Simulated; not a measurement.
## GeS2 monolayer (2H): optical mode 5 A2'' against strain, fitted and tested on a withheld row

System: GeS2 monolayer (2H), 1 Ge and 2 S in the cell. From the study “GeS2 monolayer (2H): modes against uniaxial strain along a, the zigzag direction, with the width clamped”.

Method: DFT PBE, scalar-relativistic, plane waves, PAW; PAW set soft_1. Settings shared by all rows: cutoff 420 eV, 15×15×1 k-mesh. The width is clamped, so the contraction across the strain that a free sheet shows is left out. These are harmonic frequencies at zero temperature: anharmonic shifts, linewidths and thermal expansion are left out. The starting cell was built on a prototype and not taken from a measurement. Only the zone centre was solved, so an instability at another wavevector cannot show here.

Optical modes are counted from below at rest and tracked from member to member by their patterns, and modes that stay within 0.3 cm⁻¹ of each other stand once; imaginary frequencies occur in the series; the cell is clamped and the atoms are relaxed; all runs use 15×15×1 k points and Methfessel-Paxton smearing of 0.2 eV.

Computed values, one withheld:

| strain (%) | optical mode 5 A2'' (cm⁻¹) |
| --- | --- |
| -3 | 332.71 |
| -2 | 334.50 |
| -1 | 335.10 |
| 0 | 334.39 |
| 1 | ? |
| 2 | 328.92 |
| 3 | 324.22 |
| 4 | 318.78 |
| 5 | 313.61 |

Fit the rows given and predict the optical mode 5 A2'' at strain = 1 %.

**Law.** A mode that keeps its pattern shifts smoothly with strain, linearly at first; a cubic holds the slope and its change. In symbols, ω = c0 + c1 x + c2 x² + c3 x³, x in %, with optical mode 5 A2'' in cm⁻¹.

**Fit.** Least squares on 8 rows gives c0 = 334.26, c1 = -1.632, c2 = -0.64805 and c3 = 0.028039.

| strain (%) | computed | fit | computed − fit |
| --- | --- | --- | --- |
| -3 | 332.71 | 332.566 | 0.144 |
| -2 | 334.50 | 334.707 | -0.207 |
| -1 | 335.10 | 335.216 | -0.116 |
| 0 | 334.39 | 334.260 | 0.130 |
| 2 | 328.92 | 328.628 | 0.292 |
| 3 | 324.22 | 324.289 | -0.069 |
| 4 | 318.78 | 319.158 | -0.378 |
| 5 | 313.61 | 313.404 | 0.206 |

At zero strain the mode shifts by -1.63 cm⁻¹, or -0.488 %, for each percent of strain.

**Prediction.** At strain = 1 % the law predicts 332.008 cm⁻¹. The computed value is 332.37 cm⁻¹, 0.362 above the prediction (0.1 % of it). The row lies between fitted rows, so this is an interpolation. The miss is 1.7 times the rms residual of the fit, 0.215.

Measured cost of this study's runs, whether or not they are used above (PBE, GeS2, 3 atoms, k-mesh 15×15×1, cutoff 420 eV), all on 4 threads of Arm Neoverse V1, shared host:

| run | runs | wall time |
| --- | --- | --- |
| cell relaxation | 2 | 23 to 31 s each |
| DFPT phonons | 9 | 42 to 74 s each |
| relaxation of atoms | 8 | 31 to 49 s each |

[Hosts, paths, dates, database ids (printed as entryN), source tags and the programs' standing remarks are cut or masked in the printed files.]
